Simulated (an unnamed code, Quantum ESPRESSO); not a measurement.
# Charging Ti(0001), 4 layers, one monolayer of Na on fcc sites, part 5 of 6

Aim: potential against charge for Ti(0001), 4 layers, one monolayer of Na on fcc sites facing a metal electrode, and the capacitance that follows.

Quantum ESPRESSO 7.5; plane-wave DFT, PBE, GBRV ultrasoft pseudopotentials; geometry by the unnamed code with PAW datasets.

So far. Step 8 (SCF with pw.x: charge 0.0452 e): The electrode's potential over the Fermi level goes from 5.383 to 7.426 eV, the far face's from 4.446 to 4.436 eV. Step 8 (SCF with pw.x: charge 0.0452 e): Gauss's law asks for a slope of 180.95 q/A = 1.085 eV/Å in the gap; the run gives 1.082.

### Step 11. SCF with pw.x: constant Fermi level -5.0 eV

mu1.in

```
&control
  prefix = 'mu1'
  outdir = './out'
  pseudo_dir = './pseudo'
  calculation = 'scf'
  tprnfor = .true.
/
&system
  ibrav = 0
  nat = 5
  ntyp = 2
  ecutwfc = 40
  ecutrho = 200
  occupations = 'smearing'
  smearing = 'mv'
  degauss = 0.02
  assume_isolated = 'esm'
  esm_bc = 'bc3'
  lgcscf = .true.
  gcscf_mu = -5.0
  gcscf_conv_thr = 0.001
/
&electrons
  conv_thr = 1e-09
  mixing_beta = 0.2
  electron_maxstep = 160
  mixing_mode = 'TF'
  diagonalization = 'rmm-davidson'
  diago_rmm_conv = .false.
  diago_full_acc = .true.
/
ATOMIC_SPECIES
  Ti  47.8670  ti_pbe_v1.4.uspp.F.UPF
  Na  22.9898  na_pbe_v1.5.uspp.F.UPF
CELL_PARAMETERS angstrom
  2.95000000002073 0.00000000000000 0.00000000000000
  1.47500000001037 2.55477494118205 0.00000000000000
  0.00000000000000 0.00000000000000 25.02690000000000
ATOMIC_POSITIONS crystal
  Ti  0.666666666667 0.666666666667 -0.132638845830
  Ti  -0.000000000000 -0.000000000000 -0.039047550030
  Ti  0.666666666667 0.666666666667 0.056219051848
  Ti  -0.000000000000 -0.000000000000 0.144906181950
  Na  0.333333333333 0.333333333333 0.261308397392
K_POINTS automatic
  12 12 1 0 0 0
```

The run is started by

```console
$ OMP_NUM_THREADS=1 mpirun -n 4 pw.x -nk 4 -in mu1.in > mu1.out
```

The program printed:

```text
[banner, memory and clock lines left out]
Program PWSCF v.7.5 starts

          URL

     Message from routine iosys:
     eigenvalues have to be converged: diago_rmm_conv=.TRUE.
     Message from routine setup:
     using ibrav=0 with symmetry is DISCOURAGED, use correct ibrav instead

     G-vector sticks info

     bravais-lattice index     =            0
     lattice parameter (alat)  =       5.5747  a.u.
     unit-cell volume          =    1272.8532 (a.u.)^3
     number of atoms/cell      =            5
     number of atomic types    =            2
     number of electrons       =        57.00
     number of Kohn-Sham states=           35
     kinetic-energy cutoff     =      40.0000  Ry
     charge density cutoff     =     200.0000  Ry
     scf convergence threshold =      1.0E-09
     mixing beta               =       0.2000
     number of iterations used =            8  TF        mixing
     Exchange-correlation=  SLA  PW   PBX  PBC
                           (   1   4   3   4   0   0   0)

     Effective Screening Medium Method
     Boundary Conditions: Vacuum-Slab-Metal
     total charge in unit cell        =   0.0000
     grid points for fit at edges     =        4

     >>>>> Grand-Canonical SCF is activated <<<<<
     Initial Total Charge  =     0.000000 e
     Target Fermi Energy   =    -5.000000 eV
     Thr. of Fermi Energy  =     0.001000 eV
     Wave-shift of Kerker  =     0.400000 bohr^-1
     Wave-shift of Hartree =     1.500000 bohr^-1
     Mixing Rate of Fermi  =     0.050000

     celldm(1)=   5.574692  celldm(2)=   0.000000  celldm(3)=   0.000000
     celldm(4)=   0.000000  celldm(5)=   0.000000  celldm(6)=   0.000000

     crystal axes: (cart. coord. in units of alat)
               a(1) = (   1.000000   0.000000   0.000000 )
               a(2) = (   0.500000   0.866025   0.000000 )
               a(3) = (   0.000000   0.000000   8.483695 )

     reciprocal axes: (cart. coord. in units 2 pi/alat)
               b(1) = (  1.000000 -0.577350  0.000000 )
               b(2) = (  0.000000  1.154701  0.000000 )
               b(3) = (  0.000000  0.000000  0.117873 )

     PseudoPot. # 1 for Ti read from file:
     ./pseudo/ti_pbe_v1.4.uspp.F.UPF
     Pseudo is Ultrasoft + core correction, Zval = 12.0
     Generated by new atomic code, or converted to UPF format
     Using radial grid of  851 points,  6 beta functions with:
                l(1) =   0
                l(2) =   0
                l(3) =   1
                l(4) =   1
                l(5) =   2
                l(6) =   2
     Q(r) pseudized with  6 coefficients,  rinner =    1.000   1.000   1.000
                                                       1.000   1.000

     PseudoPot. # 2 for Na read from file:
     ./pseudo/na_pbe_v1.5.uspp.F.UPF
     Pseudo is Ultrasoft, Zval =  9.0
[...]
number of k points=    19  Marzari-Vanderbilt smearing, width (Ry)=  0.0200
                       cart. coord. in units 2pi/alat
        k(    1) = (   0.0000000   0.0000000   0.0000000), wk =   0.0138889
        k(    2) = (   0.0000000   0.0962250   0.0000000), wk =   0.0833333
        k(    3) = (   0.0000000   0.1924501   0.0000000), wk =   0.0833333
        k(    4) = (   0.0000000   0.2886751   0.0000000), wk =   0.0833333
        k(    5) = (   0.0000000   0.3849002   0.0000000), wk =   0.0833333
        k(    6) = (   0.0000000   0.4811252   0.0000000), wk =   0.0833333
        k(    7) = (   0.0000000  -0.5773503   0.0000000), wk =   0.0416667
        k(    8) = (   0.0833333   0.1443376   0.0000000), wk =   0.0833333
        k(    9) = (   0.0833333   0.2405626   0.0000000), wk =   0.1666667
        k(   10) = (   0.0833333   0.3367877   0.0000000), wk =   0.1666667
        k(   11) = (   0.0833333   0.4330127   0.0000000), wk =   0.1666667
        k(   12) = (   0.0833333  -0.6254628   0.0000000), wk =   0.1666667
        k(   13) = (   0.1666667   0.2886751   0.0000000), wk =   0.0833333
        k(   14) = (   0.1666667   0.3849002   0.0000000), wk =   0.1666667
        k(   15) = (   0.1666667  -0.6735753   0.0000000), wk =   0.1666667
        k(   16) = (   0.1666667  -0.5773503   0.0000000), wk =   0.0833333
        k(   17) = (   0.2500000  -0.7216878   0.0000000), wk =   0.0833333
        k(   18) = (   0.2500000  -0.6254628   0.0000000), wk =   0.1666667
        k(   19) = (   0.3333333  -0.5773503   0.0000000), wk =   0.0277778

     Dense  grid:    61017 G-vectors     FFT dimensions: (  25,  25, 216)

     Smooth grid:    43583 G-vectors     FFT dimensions: (  24,  24, 192)

     Check: negative core charge=   -0.000003

     Initial potential from superposition of free atoms

     starting charge      52.9935, renormalised to      57.0000

     negative rho (up, down):  8.632E-03 0.000E+00
     Starting wfcs are   45 randomized atomic wfcs

     Self-consistent Calculation

     iteration #  1     ecut=    40.00 Ry     beta= 0.20
     Davidson diagonalization with overlap
     c_bands:  1 eigenvalues not converged
     c_bands:  2 eigenvalues not converged
     ethr =  1.00E-05,  avg # of iterations =171.1

     negative rho (up, down):  4.246E-02 0.000E+00

     total energy              =    -339.37049863 Ry
     estimated scf accuracy    <      61.69351050 Ry

     total charge of GC-SCF    =      -0.23326334 e
     the Fermi energy          =     -88.24941403 eV
                        (error :      83.24941403 eV)

     iteration #  2     ecut=    40.00 Ry     beta= 0.20
     Davidson diagonalization with overlap
     ethr =  1.00E-05,  avg # of iterations =146.7

     negative rho (up, down):  6.157E-02 0.000E+00

     total energy              =    -557.76735334 Ry
     estimated scf accuracy    <      37.79540736 Ry

     total charge of GC-SCF    =      -0.17737033 e
     the Fermi energy          =      22.46424184 eV
                        (error :      27.46424184 eV)

     iteration #  3     ecut=    40.00 Ry     beta= 0.20
     RMM-DIIS diagonalization
     c_bands:  7 eigenvalues not converged
[MPI's abort notice left out]

[date or host left out]
"abort". This may have caused other processes in the application to be
terminated by signals sent by prterun (as reported here).
```

The run ended with an error.

### Step 12. Self-consistent run: between two electrodes with a field of 0.004 Ry/bohr

bc2 puts electrodes at both ends of the cell; esm_efield times the cell length sets the bias between them, and the slab stays neutral.

bc2.in

```
&control
  prefix = 'bc2'
  outdir = './out'
  pseudo_dir = './pseudo'
  calculation = 'scf'
  tprnfor = .true.
/
&system
  ibrav = 0
  nat = 5
  ntyp = 2
  ecutwfc = 40
  ecutrho = 200
  occupations = 'smearing'
  smearing = 'mv'
  degauss = 0.02
  assume_isolated = 'esm'
  esm_bc = 'bc2'
  esm_efield = 0.004
/
&electrons
  conv_thr = 1e-07
  mixing_beta = 0.4
  electron_maxstep = 120
  mixing_mode = 'local-TF'
/
ATOMIC_SPECIES
  Ti  47.8670  ti_pbe_v1.4.uspp.F.UPF
  Na  22.9898  na_pbe_v1.5.uspp.F.UPF
CELL_PARAMETERS angstrom
  2.95000000002073 0.00000000000000 0.00000000000000
  1.47500000001037 2.55477494118205 0.00000000000000
  0.00000000000000 0.00000000000000 25.02690000000000
ATOMIC_POSITIONS crystal
  Ti  0.666666666667 0.666666666667 -0.196973621611
  Ti  -0.000000000000 -0.000000000000 -0.103382325811
  Ti  0.666666666667 0.666666666667 -0.008115723934
  Ti  -0.000000000000 -0.000000000000 0.080571406169
  Na  0.333333333333 0.333333333333 0.196973621611
K_POINTS automatic
  12 12 1 0 0 0
```

The run is started by

```console
$ OMP_NUM_THREADS=1 mpirun -n 4 pw.x -nk 4 -in bc2.in > bc2.out
```

The program printed:

```text
[banner, memory and clock lines left out]
Program PWSCF v.7.5 starts
[citation notice left out]

[...]
Message from routine setup:
[...]
bravais-lattice index     =            0
     lattice parameter (alat)  =       5.5747  a.u.
     unit-cell volume          =    1272.8532 (a.u.)^3
     number of atoms/cell      =            5
     number of atomic types    =            2
     number of electrons       =        57.00
     number of Kohn-Sham states=           35
     kinetic-energy cutoff     =      40.0000  Ry
     charge density cutoff     =     200.0000  Ry
     scf convergence threshold =      1.0E-07
     mixing beta               =       0.4000
     number of iterations used =            8  local-TF  mixing
     Exchange-correlation=  SLA  PW   PBX  PBC
                           (   1   4   3   4   0   0   0)

     Effective Screening Medium Method
     Boundary Conditions: Metal-Slab-Metal
     total charge in unit cell        =   0.0000
     field strength                   =   0.0040 Ry/a.u.
     grid points for fit at edges     =        4

[...]
PseudoPot. # 1 for Ti read from file:
     ./pseudo/ti_pbe_v1.4.uspp.F.UPF
     Pseudo is Ultrasoft + core correction, Zval = 12.0
     Generated by new atomic code, or converted to UPF format
     Using radial grid of  851 points,  6 beta functions with:
                l(1) =   0
                l(2) =   0
                l(3) =   1
                l(4) =   1
                l(5) =   2
                l(6) =   2
     Q(r) pseudized with  6 coefficients,  rinner =    1.000   1.000   1.000
                                                       1.000   1.000

     PseudoPot. # 2 for Na read from file:
     ./pseudo/na_pbe_v1.5.uspp.F.UPF
     Pseudo is Ultrasoft, Zval =  9.0
     Generated by new atomic code, or converted to UPF format
     Using radial grid of  819 points,  5 beta functions with:
                l(1) =   0
                l(2) =   0
                l(3) =   1
                l(4) =   1
                l(5) =   2
     Q(r) pseudized with  8 coefficients,  rinner =    1.250   1.250   1.250
                                                       1.250   1.250

     atomic species   valence    mass     pseudopotential
     Ti               12.00    47.86700     Ti( 1.00)
     Na                9.00    22.98980     Na( 1.00)

      6 Sym. Ops. (no inversion) found

[...]
number of k points=    19  Marzari-Vanderbilt smearing, width (Ry)=  0.0200
[...]
Dense  grid:    61017 G-vectors     FFT dimensions: (  25,  25, 216)

     Smooth grid:    43583 G-vectors     FFT dimensions: (  24,  24, 192)

     Check: negative core charge=   -0.000003

     Initial potential from superposition of free atoms

     starting charge      52.9935, renormalised to      57.0000

     negative rho (up, down):  7.778E-03 0.000E+00
     Starting wfcs are   45 randomized atomic wfcs

     Self-consistent Calculation

     iteration #  1     ecut=    40.00 Ry     beta= 0.40
     Davidson diagonalization with overlap
     ethr =  1.00E-02,  avg # of iterations = 12.0

     negative rho (up, down):  1.475E-02 0.000E+00

     total energy              =    -574.92676989 Ry
     estimated scf accuracy    <     804.72846120 Ry

     iteration #  2     ecut=    40.00 Ry     beta= 0.40
[...]
negative rho (up, down):  5.122E-02 0.000E+00

[...]
total energy              =    -563.61057030 Ry
     estimated scf accuracy    <     342.97101911 Ry

     iteration #  3     ecut=    40.00 Ry     beta= 0.40
[...]
negative rho (up, down):  3.071E-01 0.000E+00

[...]
total energy              =    -538.30309065 Ry
     estimated scf accuracy    <     314.76943107 Ry

     iteration #  4     ecut=    40.00 Ry     beta= 0.40
[...]
c_bands:  4 eigenvalues not converged
     c_bands:  2 eigenvalues not converged
     c_bands:  3 eigenvalues not converged
     c_bands:  3 eigenvalues not converged
     c_bands:  4 eigenvalues not converged
[...]
negative rho (up, down):  1.802E-01 0.000E+00

[...]
total energy              =    -584.10689587 Ry
     estimated scf accuracy    <     297.84692354 Ry

     iteration #  5     ecut=    40.00 Ry     beta= 0.40
[...]
negative rho (up, down):  1.298E-01 0.000E+00

[...]
total energy              =    -550.53534195 Ry
     estimated scf accuracy    <     163.04472021 Ry

     iteration #  6     ecut=    40.00 Ry     beta= 0.40
[...]
negative rho (up, down):  1.518E-01 0.000E+00

[...]
total energy              =    -582.45926079 Ry
     estimated scf accuracy    <     139.07975529 Ry

[...]
iteration #100     ecut=    40.00 Ry     beta= 0.40
[...]
negative rho (up, down):  4.224E-03 0.000E+00

[...]
total energy              =    -572.20863213 Ry
     estimated scf accuracy    <       0.00000090 Ry

     iteration #101     ecut=    40.00 Ry     beta= 0.40
[...]
c_bands:  1 eigenvalues not converged
     c_bands:  2 eigenvalues not converged
[...]
negative rho (up, down):  4.201E-03 0.000E+00

[...]
total energy              =    -572.20865065 Ry
     estimated scf accuracy    <       0.00000043 Ry

     iteration #102     ecut=    40.00 Ry     beta= 0.40
[...]
negative rho (up, down):  4.220E-03 0.000E+00

[...]
total energy              =    -572.20863964 Ry
     estimated scf accuracy    <       0.00000011 Ry

     iteration #103     ecut=    40.00 Ry     beta= 0.40
[...]
c_bands:  1 eigenvalues not converged
[...]
negative rho (up, down):  4.226E-03 0.000E+00

[...]
End of self-consistent calculation

          k = 0.0000 0.0000 0.0000 (  5483 PWs)   bands (ev):

   -59.6610 -59.5639 -59.4549 -59.3701 -55.7730 -36.1033 -36.0238 -35.7208
   -35.6275 -35.6275 -35.5261 -35.5261 -35.4752 -35.4430 -35.4430 -35.3675
   -35.3675 -27.6574 -27.6067 -27.6067  -8.4721  -7.6180  -6.5604  -5.6748
    -5.1855  -3.0530  -2.7711  -2.2994  -2.2417  -2.0069  -2.0013  -1.9629
    -1.9591  -1.8561  -1.7632

          k = 0.0000 0.0962 0.0000 (  5497 PWs)   bands (ev):

   -59.6563 -59.5586 -59.4502 -59.3667 -55.7711 -36.0928 -36.0181 -35.7300
   -35.6534 -35.6348 -35.5605 -35.5341 -35.4871 -35.4546 -35.4501 -35.3941
   -35.3729 -27.6545 -27.6242 -27.6105  -8.2833  -7.4374  -6.3924  -5.5125
    -5.0303  -3.0167  -2.8013  -2.5010  -2.3499  -2.1350  -2.1054  -1.8950
    -1.8932  -1.8450  -1.7645

[...]
the Fermi energy is    -2.6959 ev

!    total energy              =    -572.20863561 Ry
     estimated scf accuracy    <       0.00000005 Ry
     smearing contrib. (-TS)   =      -0.00219254 Ry
     internal energy E=F+TS    =    -572.20644307 Ry

     The total energy is F=E-TS. E is the sum of the following terms:
     one-electron contribution =  -25022.59547268 Ry
     hartree contribution      =   12497.79979422 Ry
     xc contribution           =     -86.36081149 Ry
     ewald contribution        =   12038.95004688 Ry

     convergence has been achieved in 103 iterations

     negative rho (up, down):  4.226E-03 0.000E+00

     Forces acting on atoms (cartesian axes, Ry/au):

     atom    1 type  1   force =     0.00000000    0.00000000    0.02431719
     atom    2 type  1   force =     0.00000000    0.00000000   -0.02353377
     atom    3 type  1   force =     0.00000000    0.00000000    0.00184372
     atom    4 type  1   force =     0.00000000    0.00000000   -0.00286294
     atom    5 type  2   force =     0.00000000    0.00000000    0.00013263

     Total force =     0.034011     Total SCF correction =     0.000463

[...]
```

Read from the output:

```
Fermi energy                                                   : -2.696 eV
slope of the potential below                                   : -0.1572 eV/Å
vacuum line at the lower end of the cell, over the Fermi level : 5.271 eV
slope of the potential above                                   : -0.1522 eV/Å
vacuum line at the upper end of the cell, over the Fermi level : 2.701 eV
```

The potential energy, planar mean oscillates, so the rows of the table below give means over windows of 2.32 Å about each position, cut where the curve ends. Its maxima inside the range that stand out by 2 % of the span (Å: eV): -3.7: -0.222, -1.4: -0.133, 0.9: -1.04, 3.6: 1.88, 5.0: 37.4. Its minima: -5.0: -19.5, -2.5: -19.3, -0.2: -19.3, 2.0: -19.3, 4.2: -0.333, 5.7: -1.27.

Electrostatic potential energy of an electron; zero at the Fermi level. Table of potential energy, planar mean by z; means over each step:

z (Å), potential energy, planar mean (eV) and a bar from the least value:
```
   -11.35        5.1 ###################
    -9.03        4.7 ###################
    -6.71        2.1 ###############
    -4.39       -8.8 
    -2.07       -8.6 #
     0.25       -9.1 
     2.57       -7.8 ##
     4.89       13.0 ##############################
     7.21        2.6 ################
     9.53        3.1 #################
    11.85        2.8 ################
```

The set field of 0.103 V/Å over 25.0 Å is a bias of 2.57 V; the two ends of the cell differ by 2.57 eV. The slope in the vacuum is 0.152 eV/Å in size, more than the set field: the slab carries little of the applied drop, though its own step of 0.99 eV at zero charge takes up part of the bias.

(Continued in part 6 of 6.)

[Logs are printed without paths, hosts, clocks, repeated set-up lines and the standing remarks that a program may print on its own settings, such as how far it seeks lower states.]

[Hosts, paths, dates, database ids (printed as entryN), source tags and the programs' standing remarks are cut or masked in the printed files.]

[Maps of the electrostatic potential energy from the unnamed code leave out the sawtooth potential of an applied field or a dipole correction, so their vacuum need not be flat; planar profiles and work functions include it.]
